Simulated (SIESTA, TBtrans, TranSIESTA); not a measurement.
# 1 layer of KF(001) between Na(100) leads: electron transport, first of a series, part 5 of 5

How does the conductance change along a series of junctions, the first being 1 layer of KF(001) between Na(100) leads? The current runs along the third cell vector; the first and last atoms are layers of the leads.

SIESTA 5.4.2, TranSIESTA 5.4.2 and TBtrans 5.4.2; PBE, numerical atomic orbitals (DZP), PseudoDojo norm-conserving files converted to PSML; Green functions with half-infinite leads (the session's first sound run).

So far, conductance (G₀): step 4 (transmission at zero bias, 15 atoms, case layers 1) 0.140; step 6 (16 atoms, case layers 2) 0.0233; step 8 (19 atoms, case layers 3) 0.00330; step 10 (20 atoms, case layers 4) 6.2e-4.

## 14. Transmission at zero bias, 24 atoms, case layers 6

This step: PBE, numerical atomic orbitals (DZP), PseudoDojo norm-conserving files converted to PSML; open system by non-equilibrium Green functions (TBtrans 5.4.2).

Input file TBT.fdf:

```
TS.Voltage 0 eV
%block TBT.k
  12 0 0 0.0
  0 12 0 0.0
  0 0 1 0.0
%endblock TBT.k
%block TBT.Contour.line
  from -1.02 eV to 1.02 eV
  delta 0.04 eV
  method mid-rule
%endblock TBT.Contour.line
TBT.T.Bulk true
TBT.DOS.Gf true
TBT.T.Eig 0
TBT.Elecs.Eta 0.0001 eV
%include DEV.fdf
```

Launch:

```console
$ OMP_NUM_THREADS=1 mpirun -n 4 tbtrans TBT.fdf > s5.tbt0.out
```

Output:

```text
[set-up: chosen lines alone; mixer, timer, moment and ruler lines and repeats of a warning are left out throughout]
                           *  WELCOME TO TBtrans  *
reinit: Reading from file TBT.fdf
reinit: System Label: DEV
tbt: Number of transport k-points = 74
tbt: Electronic temperature (reference)             =  300.0000 K
tbt: No applied bias
tbt:           >> Electrodes <<
tbt: >> Left
tbt:   Chemical shift                               =    0.000000 eV
tbt:   Electronic temperature                       =  300.000000 K
[...]
tbt:   Chemical shift                               =    0.000000 eV
tbt:   Electronic temperature                       =  300.000000 K
tbt:   Electrode self-energy imaginary Eta          =  0.1000E-03 eV
ts:              >> TBtrans contour <<
 Left principal cell is perfect!
 Right principal cell is perfect!
Region (16): [A]-device
  [ 5 -- 20 ]
  [ 1 -- 4 ]
  [ 21 -- 24 ]
  [ 16 -- 20 ]
Region (3): [TRI] device region
tbt: [memory] sum of electrode and sparse: 2.497 MB
tbt: Estimated file size of DEV.TBT.nc: 3.505 MB
[...]
Currents (ensure entire Fermi function window):
Left -> Right, V [V] / I [A]:  0.00000     V /  0.00000     A
Left -> Right, V [V] / P [W]:  0.00000     V /  0.00000     W
```

The job ended after 9 s (4 MPI ranks of Arm Neoverse V2, shared host; peak memory 0.2 GiB).

One spin. The transmission by energy, zero at the Fermi level:

energy (eV), log10 transmission and a bar from the least value:
```
   -1.000       -6.3 
   -0.920       -6.2 #
   -0.880       -6.1 #
   -0.800       -6.0 #
   -0.720       -5.9 ##
   -0.640       -5.8 ###
   -0.600       -5.7 ###
   -0.520       -5.6 ####
   -0.440       -5.5 #####
   -0.360       -5.3 ######
   -0.320       -5.2 ######
   -0.240       -5.1 #######
   -0.160       -4.9 ########
   -0.120       -4.8 #########
   -0.040       -4.6 ##########
    0.000       -4.5 ###########
    0.040       -4.3 ###########
    0.120       -4.1 #############
    0.160       -3.9 #############
    0.240       -3.6 ###############
    0.320       -3.3 #################
    0.360       -3.1 ##################
    0.440       -2.7 #####################
    0.520       -2.1 ########################
    0.600       -1.7 ##########################
    0.640       -1.5 ############################
    0.720       -1.4 #############################
    0.760       -1.3 #############################
    0.800       -1.3 #############################
    0.880       -1.4 ############################
    0.920       -1.3 #############################
    1.000       -1.1 ##############################
```

The conductance is 3.8e-5 G0, 2.7e-4 times that of the case layers 1. The thermopower is negative, since T(E) rises through the Fermi level. Per area that is a resistance of 60.6 Ω µm².

## 15. The junction at zero bias, 27 atoms, case layers 7

This step: PBE, numerical atomic orbitals (DZP), PseudoDojo norm-conserving files converted to PSML; open system by non-equilibrium Green functions (TranSIESTA 5.4.2).

System of this step: 7 layers of KF(001) between Na(100) leads. The cell holds 27 atoms: 13 Na, 7 F and 7 K. Cell: a = 4.200 Å, b = 4.200 Å, c = 45.800 Å, α = 90.0°, β = 90.0°, γ = 90.0°. Regions: left electrode layer, 4 atoms (4 Na); scattering region, 19 atoms (5 Na, 7 F and 7 K); right electrode layer, 4 atoms (4 Na). The structure's axis is c.

Changed here: layers 7.

Input file DEV.fdf:

```
SystemLabel DEV
NumberOfAtoms 27
NumberOfSpecies 3
%block ChemicalSpeciesLabel
  1 11 Na
  2 9 F
  3 19 K
%endblock ChemicalSpeciesLabel
LatticeConstant 1.0 Ang
%block LatticeVectors
  4.200000 0.000000 0.000000
  0.000000 4.200000 0.000000
  0.000000 0.000000 45.800000
%endblock LatticeVectors
AtomicCoordinatesFormat Ang
%block AtomicCoordinatesAndAtomicSpecies
  0.000000 0.000000 1.050000 1
  2.100000 2.100000 3.150000 1
  0.000000 0.000000 5.250000 1
  2.100000 2.100000 7.350000 1
  0.000000 0.000000 9.450000 1
  2.100000 2.100000 11.550000 1
  2.100000 2.100000 14.050000 2
  0.000000 0.000000 14.050000 3
  0.000000 0.000000 16.650000 2
  2.100000 2.100000 16.650000 3
  2.100000 2.100000 19.250000 2
  0.000000 0.000000 19.250000 3
  0.000000 0.000000 21.850000 2
  2.100000 2.100000 21.850000 3
  2.100000 2.100000 24.450000 2
  0.000000 0.000000 24.450000 3
  0.000000 0.000000 27.050000 2
  2.100000 2.100000 27.050000 3
  2.100000 2.100000 29.650000 2
  0.000000 0.000000 29.650000 3
  2.100000 2.100000 32.150000 1
  0.000000 0.000000 34.250000 1
  2.100000 2.100000 36.350000 1
  0.000000 0.000000 38.450000 1
  2.100000 2.100000 40.550000 1
  0.000000 0.000000 42.650000 1
  2.100000 2.100000 44.750000 1
%endblock AtomicCoordinatesAndAtomicSpecies
XC.Functional GGA
XC.Authors PBE
PAO.BasisSize DZP
PAO.EnergyShift 0.01 Ry
PAO.SplitNorm 0.15
Mesh.Cutoff 300 Ry
ElectronicTemperature 300 K
Spin non-polarized
MaxSCFIterations 200
SCF.MustConverge true
SCF.DM.Tolerance 0.002
SCF.H.Tolerance 0.03 eV
TS.SCF.DM.Tolerance 0.0001
TS.SCF.H.Tolerance 2.205e-04 Ry
SCF.Mixer.Method Pulay
SCF.Mixer.Weight 0.05
SCF.Mixer.History 10
WriteMullikenPop 1
%block kgrid.MonkhorstPack
  6 0 0 0.0
  0 6 0 0.0
  0 0 2 0.0
%endblock kgrid.MonkhorstPack
%block TS.Elecs
  Left
  Right
%endblock TS.Elecs
%block TS.Elec.Left
  HS ELEC.TSHS
  DM-init bulk
  chemical-potential Left
  semi-inf-direction -A3
  electrode-position 1
  bulk true
  Eta 0.0001 eV
  Out-of-core true
  tbt.Out-of-core false
%endblock TS.Elec.Left
%block TS.Elec.Right
  HS ELEC.TSHS
  DM-init bulk
  chemical-potential Right
  semi-inf-direction +A3
  electrode-position end -1
  bulk true
  Eta 0.0001 eV
  Out-of-core true
  tbt.Out-of-core false
%endblock TS.Elec.Right
%block TS.ChemPots
  Left
  Right
%endblock TS.ChemPots
%block TS.ChemPot.Left
  mu V/2
  contour.eq
    begin
      C-Left
      T-Left
    end
%endblock TS.ChemPot.Left
%block TS.Contour.C-Left
  part circle
  from -80.0 eV + V/2 to -10 kT + V/2
  points 40
  method g-legendre
%endblock TS.Contour.C-Left
%block TS.Contour.T-Left
  part tail
  from prev to inf
  points 10
  method g-fermi
%endblock TS.Contour.T-Left
%block TS.ChemPot.Right
  mu -V/2
  contour.eq
    begin
      C-Right
      T-Right
    end
%endblock TS.ChemPot.Right
%block TS.Contour.C-Right
  part circle
  from -80.0 eV - V/2 to -10 kT - V/2
  points 40
  method g-legendre
%endblock TS.Contour.C-Right
%block TS.Contour.T-Right
  part tail
  from prev to inf
  points 10
  method g-fermi
%endblock TS.Contour.T-Right
TS.Elecs.Neglect.Principal true
TS.Contours.Eq.Pole 2.5 eV
%block TS.Contours.nEq
  neq
%endblock TS.Contours.nEq
%block TS.Contour.nEq.neq
  part line
  from -|V|/2 - 5 kT to |V|/2 + 5 kT
  delta 0.02 eV
  method mid-rule
%endblock TS.Contour.nEq.neq
Diag.ParallelOverK true
SaveElectrostaticPotential true
DM.UseSaveDM true
SolutionMethod transiesta
TS.Voltage 0 eV
TS.SCF.dQ.Converge false
TS.Contours.nEq.Eta 0.005 eV
```

Launch:

```console
$ OMP_NUM_THREADS=1 mpirun -n 4 siesta DEV.fdf > s6.scf0.out
```

Output:

```text
[...]
initatomlists: Number of atoms, orbitals, and projectors:     27   271   321
siesta: k-grid: Number of k-points = 46
ts: Voltage                                         =    0.0000 Volts
Attempting to read DM, EDM from TSDE file... Failed...
Attempting to read DM from file... Failed...
InitMesh: MESH = 48 x 48 x 480 = 1105920
[...]
iscf     Eharris(eV)        E_KS(eV)     FreeEng(eV)     dDmax    Ef(eV) dHmax(eV)
[...]
ts-scf:   47   -29425.263927   -29425.270188   -29425.270188  0.000560 -3.307430  0.003245
[...]
ts-scf:   49   -29425.271942   -29425.269475   -29425.269475  0.000180 -3.307430  0.002774
ts-q:   156.844    35.781     0.145    35.781     0.227 -0.290E-02
ts-scf:   50   -29425.261699   -29425.265580   -29425.265580  0.000087 -3.307430  0.001772
[...]
SCF Convergence by DM+H criterion
max |DM_out - DM_in|         :     0.0000872324
max |H_out - H_in|      (eV) :     0.0017723740
     Q(TS) - Q(dev)          :    -0.0028995233
SCF cycle converged after 50 iterations
Total charge                  [Q]  :    228.99710
Excess charge                [dQ]  : -2.89952E-03
siesta:         Total =  -26592.228466
siesta:         Fermi =      -3.307430
Job completed
```

It took 2.8 min on 4 MPI ranks; peak memory 1.2 GiB.

The open region is not held to a fixed charge; it ends 0.0029 electron under neutrality, which is small.

## 16. T(E) at 0 V, 27 atoms, case layers 7

This step: PBE, numerical atomic orbitals (DZP), PseudoDojo norm-conserving files converted to PSML; open system by non-equilibrium Green functions (TBtrans 5.4.2).

TBT.fdf is that of step 14.

Launch:

```console
$ OMP_NUM_THREADS=1 mpirun -n 4 tbtrans TBT.fdf > s6.tbt0.out
```

Output:

```text
[set-up: chosen lines alone; mixer, timer, moment and ruler lines and repeats of a warning are left out throughout]
                           *  WELCOME TO TBtrans  *
reinit: Reading from file TBT.fdf
reinit: System Label: DEV
tbt: Number of transport k-points = 74
tbt: Electronic temperature (reference)             =  300.0000 K
tbt: No applied bias
tbt:           >> Electrodes <<
tbt: >> Left
tbt:   Chemical shift                               =    0.000000 eV
tbt:   Electronic temperature                       =  300.000000 K
[...]
tbt:   Chemical shift                               =    0.000000 eV
tbt:   Electronic temperature                       =  300.000000 K
tbt:   Electrode self-energy imaginary Eta          =  0.1000E-03 eV
ts:              >> TBtrans contour <<
 Left principal cell is perfect!
 Right principal cell is perfect!
Region (19): [A]-device
  [ 5 -- 23 ]
  [ 1 -- 4 ]
  [ 24 -- 27 ]
  [ 20 -- 23 ]
Region (4): [TRI] device region
tbt: [memory] sum of electrode and sparse: 2.811 MB
tbt: Estimated file size of DEV.TBT.nc: 3.951 MB
[...]
Currents (ensure entire Fermi function window):
Left -> Right, V [V] / I [A]:  0.00000     V /  0.00000     A
Left -> Right, V [V] / P [W]:  0.00000     V /  0.00000     W
```

Elapsed: 10 s, on 4 MPI ranks; peak memory 0.21 GiB.

One spin. Transmission against energy, zero at the Fermi level:

```
energy (eV)  transmission
     -1.000        9.5e-8
     -0.920        1.2e-7
     -0.800        1.7e-7
     -0.720        2.2e-7
     -0.600        3.3e-7
     -0.520        4.3e-7
     -0.440        5.8e-7
     -0.320        9.8e-7
     -0.240        1.5e-6
     -0.160        2.3e-6
     -0.040        4.9e-6
      0.000        6.5e-6
      0.040        8.7e-6
      0.160        2.3e-5
      0.240        5.0e-5
      0.320        1.2e-4
      0.440        6.8e-4
      0.520       0.00342
      0.600        0.0120
      0.720        0.0339
      0.800        0.0444
      0.920        0.0373
      1.000        0.0712
```

The conductance is 7.0e-6 G0, 5.0e-5 times that of the case layers 1. The thermopower is negative, since T(E) rises through the Fermi level. Per area that is a resistance of 327 Ω µm².

## 17. Side by side

The runs compared:

```
    case  conductance (G₀)  thermopower (μV/K)
layers 1            0.1402              -3.104
layers 2           0.02328              -7.854
layers 3          0.003304              -15.63
layers 4           6.17e-4              -26.33
layers 5           1.37e-4              -34.23
layers 6           3.75e-5              -50.95
layers 7           6.97e-6              -56.23
```

The runs together. Table of transmission by energy, zero at the Fermi level:

```
energy (eV)  layers 1  layers 2  layers 3  layers 5  layers 6  layers 7
     -1.000    0.0914   0.00918    7.4e-4    7.2e-6    5.3e-7    9.5e-8
     -0.920    0.0948   0.00982    8.1e-4    8.4e-6    6.6e-7    1.2e-7
     -0.800     0.100    0.0109    9.2e-4    1.1e-5    9.3e-7    1.7e-7
     -0.720     0.104    0.0117   0.00101    1.3e-5    1.2e-6    2.2e-7
     -0.600     0.109    0.0130   0.00118    1.7e-5    1.8e-6    3.3e-7
     -0.520     0.113    0.0139   0.00132    2.1e-5    2.4e-6    4.3e-7
     -0.400     0.119    0.0156   0.00158    3.0e-5    4.0e-6    6.8e-7
     -0.320     0.123    0.0168   0.00180    3.8e-5    5.9e-6    9.8e-7
     -0.200     0.129    0.0189   0.00221    5.8e-5    1.1e-5    1.8e-6
     -0.120     0.133    0.0205   0.00257    8.0e-5    1.7e-5    2.9e-6
      0.000     0.140    0.0232   0.00328    1.3e-4    3.5e-5    6.5e-6
      0.120     0.148    0.0265   0.00428    2.4e-4    8.3e-5    1.7e-5
      0.200     0.153    0.0290   0.00518    3.7e-4    1.6e-4    3.4e-5
      0.320     0.161    0.0334   0.00706    7.7e-4    4.9e-4    1.2e-4
      0.400     0.168    0.0368   0.00881   0.00137   0.00127    3.6e-4
      0.480     0.175    0.0407    0.0111   0.00265   0.00405   0.00143
      0.600     0.189    0.0475    0.0162   0.00846    0.0196    0.0120
      0.720     0.210    0.0557    0.0241    0.0264    0.0438    0.0339
      0.800     0.212    0.0619    0.0317    0.0452    0.0488    0.0444
      0.840     0.224    0.0654    0.0362    0.0531    0.0437    0.0365
      0.880     0.222    0.0686    0.0414    0.0591    0.0427    0.0332
      1.000     0.212    0.0801    0.0605    0.0654    0.0793    0.0712
```

## 18. The series

This step: conductance over a series of junctions (SIESTA post-processed).

The members are gathered to read the trend.

Table of conductance by layers:

```
layers  conductance (G0 = 2e²/h, a cell)
  1.00                             0.140
  2.00                            0.0233
  3.00                           0.00330
  4.00                            6.2e-4
  5.00                            1.4e-4
  6.00                            3.8e-5
  7.00                            7.0e-6
```

## 19. Outcome

```
conductance, layers 1 : 0.140 G₀
conductance, layers 7 : 7.0e-6 G₀
```

The conductance goes from 0.140 to 7.0e-6 G0 as the number of layers goes from 1 to 7, falling at every step. Past the first member it decays as exp(−βx) with β = 1.59 per layer, though the points scatter about that line. By hand from the second and last members: ln(0.0233 / 7.0e-6) / (7 − 2) = 1.62. In the case layers 1 the junction passes 11 % of what the lead's channels allow. The geometry stands as built, unrelaxed. The transverse mesh and the energy step were not refined, so the conductance is not shown to be converged. TranSIESTA warns that the electrodes have fewer than the 20 k-points along the current that it recommends. The barrier is strained to the lead's lattice, with one termination and registry; semilocal functionals give it too small a gap. Of the session's 25 records, 9 are not shown: repeated electrode runs and relaxations, cycles of the same form as earlier ones, some side tests of settings, or summaries that rest on unsound runs.

[Logs are printed without paths, hosts, clocks, repeated set-up lines and the standing remarks that a program may print on its own settings, such as how far it seeks lower states.]

[Hosts, paths, dates, database ids (printed as entryN), source tags and the programs' standing remarks are cut or masked in the printed files.]

[The hand estimate by Mott's formula is printed only where it lies within 25 % of the full integral.]
